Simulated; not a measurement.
**Au-Zn stack of (111) layers: lattice stability ahead of a resistivity run**

The plan: relax Au-Zn stack of (111) layers, check its phonons, and, if the lattice is stable, compute its Eliashberg function and ρ(T).

Method: DFT PBEsol, scalar-relativistic, plane waves, PAW.

## Step 1: Set-up

The cell holds 2 atoms: 1 Au and 1 Zn. Cell: a = 2.776 Å, b = 2.776 Å, c = 13.267 Å, α = 90.0°, β = 90.0°, γ = 120.0°. Vacuum lies along c.

## Step 2: Relaxing cell and atoms

Lattice constant and positions set the bands and the force constants, so the cell is relaxed first.

input.yaml

```yaml
crystal:
  lattice:
    - [2.77596, 0.0, 0.0]
    - [-1.38798, 2.40405, 0.0]
    - [0.0, 0.0, 13.26656]
  atoms:
    - { symbol: Au, position: [0.0, 0.0, 0.4145762] }
    - { symbol: Zn, position: [0.33333333, 0.66666667, 0.5854238] }
  periodic: [true, true, false]
kpoints:
  mp_grid: { grid: [12, 12, 1] }
hamiltonian:
  xc: pbesol
scf:
  occupations: { method: gaussian, width: 0.1 }
output:
  forces: true
  stress: true
  eigenvalues: true
  write_density: true
  write_potential: true
  elf: true
  volumetric_format: npy
relax:
  adjacent_minimum: "off"
  f_tol: 0.005
  max_steps: 80
  cell: { stress_2d_tol: 0.02 }
```

Launch:

```sh
$ dft run input.yaml --threads 4 --pin off --max-ram 16384MiB --backend cpu --events-out ev --progress --plain --runs-dir out
```

Numbers of over 12 decimals in the logs are rounded to 6 here.

The log of the run:

```text
Warning: crystal.periodic: the lattice vector that does not repeat stood 0.000° off the slab's normal, 13.267 Å along it as the deck builds it. The run solves the slab on a vector along the normal, 28.333 Å long, with every atom where it was (on the deck's vector they left 11.00 Å outside them, and the widest stretch free of ions among them is 2.27 Å). A fractional position that the run reports is one of the run's ce [...]
crystal.periodic: the lattice vector that does not repeat stood 0.000° off the slab's normal, 13.267 Å along it as the deck builds it. The run solves the slab on a vector along the normal, 28.333 Å long, with every atom where it was (on the deck's vector they left 11.00 Å outside them, and the widest stretch free of ions among them is 2.27 Å). A fractional position that the run reports is one of the run's cell, which [...]
Engine: dft, aarch64-unknown-linux-gnu
Pseudopotentials: kind: paw
Pseudopotential: Au, paw, valence charge 19, recommended cutoff 420 eV (normal), Au.paw
Pseudopotential: Zn, paw, valence charge 12, recommended cutoff 420 eV (normal), Zn.paw
Functional definition: PBEsol
  exchange = pbesol_x
  correlation = pbesol_c
Crystal: 2 atoms, lattice volume = 189.082 Å³
Basis set: ecut = 420 eV, 3707 PW (Γ), exchange–correlation on 40×40×384 points (8 copies of the dense FFT grid, shifted against one another)
Bands: 20, of which v1, the nominal top of the filled ones, is band 16 counted from 1 (15 counted from 0)
Symmetry: 6 space group operations
Space group: P3m1 (ITA 156), of the structure as read, at distance tolerance 5.7e-5 Å
k-points: 19 of 144 (time reversal used)
Non-local potential: Au, projectors of the file, l = 0: 3, l = 1: 2, l = 2: 2, l = 3: 1
Non-local potential: Zn, projectors of the file, l = 0: 2, l = 1: 2, l = 2: 3, l = 3: 1
PAW form: soft (Blöchl's): semilocal exchange-correlation on the pseudo side does not see the compensation charge
PAW frozen core: Au, regenerated for the run's functional, and the local potential with it (the file was generated under x = pbe(κ = 0.804, μ = 0.219515), c = pbe(β = 0.066725))
PAW frozen core: Zn, regenerated for the run's functional, and the local potential with it (the file was generated under x = pbe(κ = 0.804, μ = 0.219515), c = pbe(β = 0.066725))
PAW one-centre angular grid: Au, 590 points (default); XC on 64 Gauss nodes
PAW one-centre angular grid: Zn, 590 points (default); XC on 64 Gauss nodes
Initial density: superposition of atomic densities (neutral atoms: chi_scale 0, normalization atom), corrected by the library's trained network
Initial wavefunctions: pseudopotential atomic-orbital guess
Functional: x = pbesol(κ = 0.804, μ = 0.123457), c = pbesol(β = 0.046)
SCF iter   1: F=—  HF=-16287.470653 eV  |F-HF|=—  |Δ(HF+E_count)|=         —  Δρ=2.99e-3  dr2=1.83e-1  ethr=1.77e-3  ⟨swp⟩=14.8  Hψ=3536  notcnv=0
preconditioner: auto → LDOS  [metal: Δε(μ)=0.055 eV  Ē_g=10.215 eV  σ=0.100 eV  W_gap=0.30  n_scr=18 (ndim 8)  ℏωp=13.0 eV  f_vac=0.774  D(μ)=0.75/eV (n_scr^D=6)  β→1.0]
SCF iter   2: F=—  HF=-16287.462947 eV  |F-HF|=—  |Δ(HF+E_count)|=   7.71e-3  Δρ=3.35e-3  dr2=3.62e-2  ethr=5.89e-4  ⟨swp⟩=3.6  Hψ=968  notcnv=0  defer=7
SCF iter   3: F=—  HF=-16287.455330 eV  |F-HF|=—  |Δ(HF+E_count)|=   7.62e-3  Δρ=7.39e-4  dr2=2.94e-3  ethr=1.17e-4  ⟨swp⟩=3.2  Hψ=823  notcnv=0  defer=7
SCF iter   4: F=—  HF=-16287.455299 eV  |F-HF|=—  |Δ(HF+E_count)|=   3.02e-5  Δρ=6.90e-4  dr2=1.19e-3  ethr=9.47e-6  ⟨swp⟩=3.3  Hψ=861  notcnv=0  defer=7
SCF iter   5: F=—  HF=-16287.454995 eV  |F-HF|=—  |Δ(HF+E_count)|=   3.05e-4  Δρ=1.22e-4  dr2=2.04e-4  ethr=3.85e-6  ⟨swp⟩=3.2  Hψ=823  notcnv=0  defer=7
SCF iter   6: F=—  HF=-16287.454975 eV  |F-HF|=—  |Δ(HF+E_count)|=   1.94e-5  Δρ=5.06e-5  dr2=1.42e-5  ethr=6.59e-7  ⟨swp⟩=2.3  Hψ=568  notcnv=0  defer=7
SCF iter   7: F=—  HF=-16287.455049 eV  |F-HF|=—  |Δ(HF+E_count)|=   7.39e-5  Δρ=2.73e-5  dr2=2.53e-6  ethr=4.60e-8  ⟨swp⟩=3.5  Hψ=839  notcnv=0  defer=7
SCF iter   8: F=—  HF=-16287.455050 eV  |F-HF|=—  |Δ(HF+E_count)|=   1.18e-6  Δρ=6.91e-6  dr2=1.53e-7  ethr=8.15e-9  ⟨swp⟩=3.4  Hψ=754  notcnv=0  defer=7
iter 9 did not close the SCF: its close was put off until two iterations running show no level that it waits for move by more than its bar (scf_convergence_deferred on its scf_iter line)
SCF iter   9: F=-16287.455051 eV  HF=-16287.455051 eV  |F-HF|=2.84e-8  |Δ(HF+E_count)|=   2.57e-7  Δρ=2.39e-6  dr2=1.44e-8  ethr=3.23e-10  ⟨swp⟩=23.3  Hψ=4670  notcnv=0
SCF iter  10: F=-16287.455051 eV  HF=-16287.455051 eV  |F-HF|=5.64e-9  |Δ(HF+E_count)|=   2.66e-8  Δρ=6.36e-7  dr2=2.22e-9  ethr=4.63e-11  ⟨swp⟩=12.3  Hψ=3583  notcnv=0
SCF 1 converged in 10 iterations: F = -16287.455051 eV  dr2 = 2.22e-9
  greatest PAW one-centre occupation: 1.001 electrons in one spin orbital (limit 2), on the Au atom at site 0 (counted from 0), in its partial waves of l = 0
relax step   1: F+E_penalty+E_count = -16287.45505066 eV  Δ(F+E_penalty+E_count) = +0.000e0 eV  max|allowed force component| = 1.744e-1 eV/Å  Δτ_max = 0.0000 Å  P = -2.394 N/m  Ω = 189.082 Å³  fix = [c, alpha, beta]  reactions: c -0.000 N/m  (10 SCF iters, dr2 threshold 1.00e-7 eV, accepted)
Crystal: 2 atoms, lattice volume = 183.058 Å³
Basis set: ecut = 420 eV, 3593 PW (Γ), exchange–correlation on 40×40×384 points (8 copies of the dense FFT grid, shifted against one another)
Initial density: handed on by an earlier stage of this run
Initial wavefunctions: those handed on with the density
iter 1 solved again at ethr=1.02e-5 eV; its pass at ethr=3.10e-3 eV (dr2=3.17e-3 eV) is discarded
SCF iter   1: F=—  HF=-16287.487466 eV  |F-HF|=—  |Δ(HF+E_count)|=         —  Δρ=1.64e-3  dr2=3.12e-3  ethr=1.02e-5  ⟨swp⟩=4.5  Hψ=3633  notcnv=0
preconditioner: auto → LDOS  [insulator: Δε(μ)=0.122 eV  Ē_g=10.440 eV  σ=0.100 eV  W_gap=0.61  n_scr=18 (ndim 8)  ℏωp=13.2 eV  f_vac=0.771  D(μ)=0.67/eV (n_scr^D=6)  ε∞_Penn≈2.6  β→1.0]
SCF iter   2: F=—  HF=-16287.488143 eV  |F-HF|=—  |Δ(HF+E_count)|=   6.77e-4  Δρ=1.63e-3  dr2=4.40e-3  ethr=1.01e-5  ⟨swp⟩=3.1  Hψ=846  notcnv=0
SCF iter   3: F=—  HF=-16287.486652 eV  |F-HF|=—  |Δ(HF+E_count)|=   1.49e-3  Δρ=3.85e-4  dr2=4.91e-4  ethr=1.01e-5  ⟨swp⟩=2.7  Hψ=822  notcnv=0
SCF iter   4: F=—  HF=-16287.486587 eV  |F-HF|=—  |Δ(HF+E_count)|=   6.48e-5  Δρ=1.63e-4  dr2=5.47e-5  ethr=1.58e-6  ⟨swp⟩=3.3  Hψ=912  notcnv=0
SCF iter   5: F=—  HF=-16287.486655 eV  |F-HF|=—  |Δ(HF+E_count)|=   6.80e-5  Δρ=3.25e-5  dr2=1.42e-5  ethr=1.77e-7  ⟨swp⟩=3.3  Hψ=800  notcnv=0
[...]
SCF iter   7: F=-16287.492524 eV  HF=-16287.492524 eV  |F-HF|=8.78e-8  |Δ(HF+E_count)|=   3.44e-7  Δρ=4.34e-6  dr2=2.26e-8  ethr=6.45e-10  ⟨swp⟩=22.5  Hψ=4931  notcnv=0
iter 8 did not close the SCF: its close was put off until two iterations running show no level that it waits for move by more than its bar (scf_convergence_deferred on its scf_iter line)
SCF iter   8: F=-16287.492524 eV  HF=-16287.492524 eV  |F-HF|=1.89e-8  |Δ(HF+E_count)|=   7.87e-8  Δρ=1.06e-6  dr2=1.38e-9  ethr=7.28e-11  ⟨swp⟩=12.2  Hψ=3599  notcnv=0
SCF iter   9: F=-16287.492524 eV  HF=-16287.492524 eV  |F-HF|=4.39e-9  |Δ(HF+E_count)|=   1.50e-8  Δρ=2.25e-7  dr2=7.03e-11  ethr=4.46e-12  ⟨swp⟩=11.0  Hψ=3333  notcnv=0
SCF 3 converged in 9 iterations: F = -16287.492524 eV  dr2 = 7.03e-11
relax step   3: F+E_penalty+E_count = -16287.49252364 eV  Δ(F+E_penalty+E_count) = -5.868e-3 eV  max|allowed force component| = 5.335e-2 eV/Å  Δτ_max = 0.0520 Å  P = -0.287 N/m  Ω = 180.314 Å³  energy of the carried Pulay correction = +7.030e-4 eV  fix = [c, alpha, beta]  reactions: c -0.000 N/m  (9 SCF iters, dr2 threshold 2.00e-7 eV, accepted)
[...]
relax step   4: F+E_penalty+E_count = -16287.49320558 eV  Δ(F+E_penalty+E_count) = -6.819e-4 eV  max|allowed force component| = 5.564e-3 eV/Å  Δτ_max = 0.0124 Å  P = +0.228 N/m  Ω = 179.800 Å³  energy of the carried Pulay correction = +7.453e-4 eV  fix = [c, alpha, beta]  reactions: c +0.000 N/m  (7 SCF iters, dr2 threshold 1.78e-7 eV, accepted)
[...]
relax step   5: F+E_penalty+E_count = -16287.49326756 eV  Δ(F+E_penalty+E_count) = -6.198e-5 eV  max|allowed force component| = 1.214e-3 eV/Å  Δτ_max = 0.0017 Å  P = -0.025 N/m  Ω = 180.320 Å³  energy of the carried Pulay correction = +7.026e-4 eV  fix = [c, alpha, beta]  reactions: c -0.000 N/m  (5 SCF iters, dr2 threshold 8.66e-8 eV, accepted)
[...]
relax step   6: F+E_penalty+E_count = -16287.49327555 eV  Δ(F+E_penalty+E_count) = -7.992e-6 eV  max|allowed force component| = 6.673e-5 eV/Å  Δτ_max = 0.0006 Å  P = -0.001 N/m  Ω = 180.255 Å³  energy of the carried Pulay correction = +7.079e-4 eV  fix = [c, alpha, beta]  reactions: c -0.000 N/m  (5 SCF iters, dr2 threshold 1.01e-9 eV, accepted)
Initial wavefunctions: pseudopotential atomic-orbital guess (no wavefunctions were taken with the density)
iter 1 solved again at ethr=2.43e-6 eV; its pass at ethr=3.10e-3 eV (dr2=7.53e-4 eV) is discarded
SCF iter   1: F=—  HF=-16287.492515 eV  |F-HF|=—  |Δ(HF+E_count)|=         —  Δρ=4.68e-5  dr2=7.74e-7  ethr=2.43e-6  ⟨swp⟩=5.2  Hψ=4942  notcnv=0
eigensolver tolerance schedule: the retry pair's looser diagonalisation over-reported the residual by 971.69 of it (diagonalisation noise at 3.21 of the residual, at the tolerance the schedule requests for it); recorded, not acted on — ethr = c·dr2/N_el stays at c = 1.0e-1
SCF iter   2: F=—  HF=-16287.492592 eV  |F-HF|=—  |Δ(HF+E_count)|=   7.73e-5  Δρ=5.62e-5  dr2=3.30e-6  ethr=2.50e-9  ⟨swp⟩=5.1  Hψ=1330  notcnv=0
SCF iter   3: F=—  HF=-16287.492592 eV  |F-HF|=—  |Δ(HF+E_count)|=   6.51e-7  Δρ=5.13e-5  dr2=2.68e-6  ethr=2.50e-9  ⟨swp⟩=4.3  Hψ=927  notcnv=0
SCF iter   4: F=—  HF=-16287.492591 eV  |F-HF|=—  |Δ(HF+E_count)|=   1.06e-6  Δρ=2.11e-5  dr2=4.46e-7  ethr=2.50e-9  ⟨swp⟩=2.4  Hψ=639  notcnv=0
SCF iter   5: F=—  HF=-16287.492590 eV  |F-HF|=—  |Δ(HF+E_count)|=   2.10e-7  Δρ=4.44e-6  dr2=2.04e-8  ethr=1.44e-9  ⟨swp⟩=2.6  Hψ=626  notcnv=0
SCF iter   6: F=—  HF=-16287.492590 eV  |F-HF|=—  |Δ(HF+E_count)|=   4.28e-9  Δρ=5.72e-7  dr2=4.89e-10  ethr=6.57e-11  ⟨swp⟩=3.3  Hψ=819  notcnv=0
SCF iter   7: F=—  HF=-16287.492590 eV  |F-HF|=—  |Δ(HF+E_count)|=  3.84e-10  Δρ=2.72e-7  dr2=1.29e-10  ethr=1.58e-12  ⟨swp⟩=3.2  Hψ=878  notcnv=0
SCF iter   8: F=—  HF=-16287.492590 eV  |F-HF|=—  |Δ(HF+E_count)|=  1.06e-10  Δρ=7.87e-8  dr2=1.83e-11  ethr=1.00e-12  ⟨swp⟩=2.9  Hψ=729  notcnv=0
SCF iter   9: F=—  HF=-16287.492590 eV  |F-HF|=—  |Δ(HF+E_count)|=  8.73e-11  Δρ=4.37e-8  dr2=2.56e-12  ethr=1.00e-12  ⟨swp⟩=1.6  Hψ=444  notcnv=0
SCF iter  10: F=-16287.492590 eV  HF=-16287.492590 eV  |F-HF|=5.46e-11  |Δ(HF+E_count)|=  2.91e-11  Δρ=6.60e-9  dr2=2.04e-13  ethr=1.00e-12  ⟨swp⟩=12.7  Hψ=3005  notcnv=0
SCF 7 converged in 10 iterations: F = -16287.492590 eV  dr2 = 2.04e-13
relax step   7: F+E_penalty+E_count = -16287.49259033 eV  Δ(F+E_penalty+E_count) = +6.852e-4 eV  max|allowed force component| = 1.701e-4 eV/Å  Δτ_max = 0.0000 Å  P = -0.002 N/m  Ω = 180.255 Å³  fix = [c, alpha, beta]  reactions: c -0.000 N/m  stress off target by 1.81e-3 N/m on what of the cell is left free  SCF on the basis re-selected at this cell (its energy is not comparable with the rows above)  (10 SCF iters)
basis re-selected at this cell: Δ(F+E_penalty+E_count) = +6.852e-4 eV, ΔP = -0.000 N/m vs the last step (what re-selecting the basis moved, of the pressure what is left beyond the Pulay correction that the steps carried, after the strain that the cell walked since its last selection, with what the two solves' SCF thresholds leave and, on support functions, any second-order correction that the steps lacked; it is no m [...]
WARN: The input density's exchange-correlation potential varies sharply where the density is thin. Do not read a vacuum level from v_tot or v_xc, or from such a field of the output density. On a cell that repeats whose density bears no net charge and no dipole along the vacuum's axis use v_es (v_loc + v_h of the components); under efield.dipole_correction with no amplitude use v_es + v_field, which holds any external [...]
SCF converged after 10 iterations
Free energy (F): -16287.492590 eV
Harris-Foulkes:  -16287.492590 eV  (|F-HF|=5.46e-11)
Internal energy: -16287.488837 eV  (E = F + TS)
E sigma→0 (E₀):  -16287.490714 eV
Entropy (-TS):   -0.003753 eV (-1.876 meV/atom)
Fermi energy:    -4.842705 eV
--- Per-component energies (eV) ---
  E_band       = -826.829648
  E_kinetic    = 735.969217
  E_local      = -80650.893828  (includes V_loc(G=0)·N_el)
  E_nonlocal   = 689.709455
  E_hartree    = 39740.937949
  E_xc         = -362.129584
  E_vxc        = -326.840493  (∫ρ·V_xc dr)
  E_paw        = -11354.547616  (= ΣΔE_a)
  E_vpaw       = -756.650889  (= ΣTr[D̂ρ^β])
  E_aug_tail   = 0.001013  (compensation charges beyond the density's cutoff)
  E_ewald      = 34912.357723
  E_core_change = 1.106834  (= ΣΔE_core)
  E_smearing   = -0.003753  (= −TS)
  E_closure    = -0.000000  (closes the sum)
  Σ components = -16287.492590   (vs F -16287.492590, Δ=0.00e0)
--- Forces (eV/Å), atoms counted from 1 ---
  atom   1  Au     0.00000000     0.00000000    -0.00017017
  atom   2  Zn     0.00000000     0.00000000     0.00016997
  max |Σ_I F_I| component: 1.98e-7 eV/Å
--- 2D stress c σ (N/m, compression-positive) ---
       -0.001808      -0.000000      -0.000000
       -0.000000      -0.001808      -0.000000
       -0.000000      -0.000000      -0.000000
  P = ½ c Tr σ = -0.0018 N/m
--- Band table (eV; the first three rows and the last of 19) ---
  k-point 0: bands = [... 12 lower, -9.3338, -8.4960, -7.1513, -7.1513, -5.4685, -1.0781 (-1.0803°), -0.0381, 0.4241]
  k-point 1: bands = [... 12 lower, -9.1509, -8.3821, -7.5569, -7.1947, -4.9672, -0.8833 (-0.8855°), 0.1417, 0.6220]
  k-point 2: bands = [... 12 lower, -8.6256, -8.3661, -7.9141, -7.3114, -3.9742, -0.3086 (-0.3108°), 0.6812, 1.2102]
  k-point 18: bands = [... 12 lower, -9.2670, -8.0640, -2.9483, -2.5329, -2.2539, 0.3925, 1.4774, 2.4268]
  ° read free of the cell's end (the report's vacuum.weakly_bound_levels)
--- Relaxed structure (6 steps of the walk, 6 accepted, 1 SCFs on fresh bases) ---
  F+E_penalty+E_count = -16287.49259033 eV   max|allowed force component| = 1.701e-4 eV/Å   (the final SCF, on the basis selected at the relaxed cell)
  cell:  # Å, volume = 180.2551 Å³
    - [2.710387, 0, 0]
    - [-1.355194, 2.347264, 0]
    - [0, 0, 28.333119872512]
  atoms:
    - { symbol: Au, position: [-2.3468022173233464e-17, 1.8503717008154225e-17, 0.191491] }
    - { symbol: Zn, position: [0.333333, 0.666667, 0.276745] }
```

Wall time 20 s (4 threads of Arm Neoverse V1, shared host); peak memory 0.51 GiB.

The steps of the relaxation:

```csv
step,energy less that of the first step (eV),largest force component (eV/Å),volume (Å³)
1,0.0000,0.1744,189.08
2,-0.0316,0.1173,183.06
3,-0.0375,0.0534,180.31
4,-0.0382,0.0056,179.80
5,-0.0382,0.0012,180.32
6,-0.0382,0.0001,180.26
7*,-0.0375,0.0002,180.26
```

Relaxation steps marked * repeat the geometry before them on a plane-wave basis chosen anew for their cell, so energy and pressure can jump there.

The run keeps the 6 symmetry operations that it works with, so distortions that break them were not tested.

```csv
cell as run,before,after,change
a (Å),2.776,2.710,-2.4 %
b (Å),2.776,2.710,-2.4 %
```

The atoms that moved most (Å, along periodic axes as changes of fractional coordinates times the final cell, across vacuum about the mean position):

```csv
atom,dx,dy,dz,length
Au1,0.000,0.000,-0.074,0.074
Zn2,0.000,0.000,0.074,0.074
```

The relaxed structure:

```cif
data_structure
_symmetry_space_group_name_H-M 'P 1'
_symmetry_Int_Tables_number 1
_cell_length_a 2.7104
_cell_length_b 2.7104
_cell_length_c 28.3331
_cell_angle_alpha 90.000
_cell_angle_beta 90.000
_cell_angle_gamma 120.000
_cell_volume 180.26
loop_
_atom_site_label
_atom_site_type_symbol
_atom_site_fract_x
_atom_site_fract_y
_atom_site_fract_z
_atom_site_occupancy
Au1 Au 0.00000 0.00000 0.19149 1
Zn2 Zn 0.33333 0.66667 0.27674 1
```

This step gave:

```
metallic on mesh  : yes
gap on the k-mesh : 0 eV
```

Electrostatic potential energy in the ca plane at fractional y = 0.000, with atoms of Au within 0.2 Å of it. With pseudopotentials it is smooth inside the atoms' cores, unlike the true potential.

Ten even steps from '0' (-50 eV) to '9' (0 eV), each cell a mean:
```
99999999999961000489989999999999999999999999
99999999999984102689888899999999999999999999
99999999999997656898766899999999999999999999
99999999999999888998755789999999999999999999
99999999999998778898756799999999999999999999
99999999999986224788877899999999999999999999
99999999999972000589888999999999999999999999
99999999999960000389999999999999999999999999
```
Columns run along c (16.0 Å, from fractional 0.00 to 0.56 of the cell; values clipped at the 3rd and 97th percentile), rows up along a (2.7 Å). Atoms in or near the plane, at fractional coordinates: Au at (0.19, 0.00).

ELF in the ca plane at fractional y = 0.000, with atoms of Au within 0.2 Å of it. It is the smooth field of the valence electrons, not physical close to the nuclei.

Ten even steps from '0' (0.00) to '9' (0.74), each cell a mean:
```
00000000012357897643345543210000000000000000
00000000012345776432233343210000000000000000
00000000001234444322222333210000000000000000
00000000001223333222222233210000000000000000
00000000001233333322222233210000000000000000
00000000001335665432223343210000000000000000
00000000012346787532334443210000000000000000
00000000012357997643345553210000000000000000
```
Columns run along c (16.0 Å, from fractional 0.00 to 0.56 of the cell), rows up along a (2.7 Å). Atoms in or near the plane, at fractional coordinates: Au at (0.19, 0.00).

Valence density in the ca plane at fractional y = 0.000, with atoms of Au within 0.2 Å of it. It is the smooth field of the valence electrons, not physical close to the nuclei.

Ten steps, logarithmic in the rise over the least value, from '0' (0 e/Å³) to '9' (13 e/Å³), each cell a mean:
```
00000000000147998531111110000000000000000000
00000000000135776421222110000000000000000000
00000000000023454211233210000000000000000000
00000000000012232211233210000000000000000000
00000000000012333211233210000000000000000000
00000000000124665321222210000000000000000000
00000000000136897521122110000000000000000000
00000000000147998631111110000000000000000000
```
Columns run along c (16.0 Å, from fractional 0.00 to 0.56 of the cell), rows up along a (2.7 Å). Atoms in or near the plane, at fractional coordinates: Au at (0.19, 0.00).

The relaxation ends with a largest force component of 1.7e-4 eV/Å.

(Continued in part 2 of 3.)

[Logs are printed without paths, hosts, clocks, repeated set-up lines and the standing remarks that a program may print on its own settings, such as how far it seeks lower states.]

[Hosts, paths, dates, database ids (printed as entryN), source tags and the programs' standing remarks are cut or masked in the printed files.]
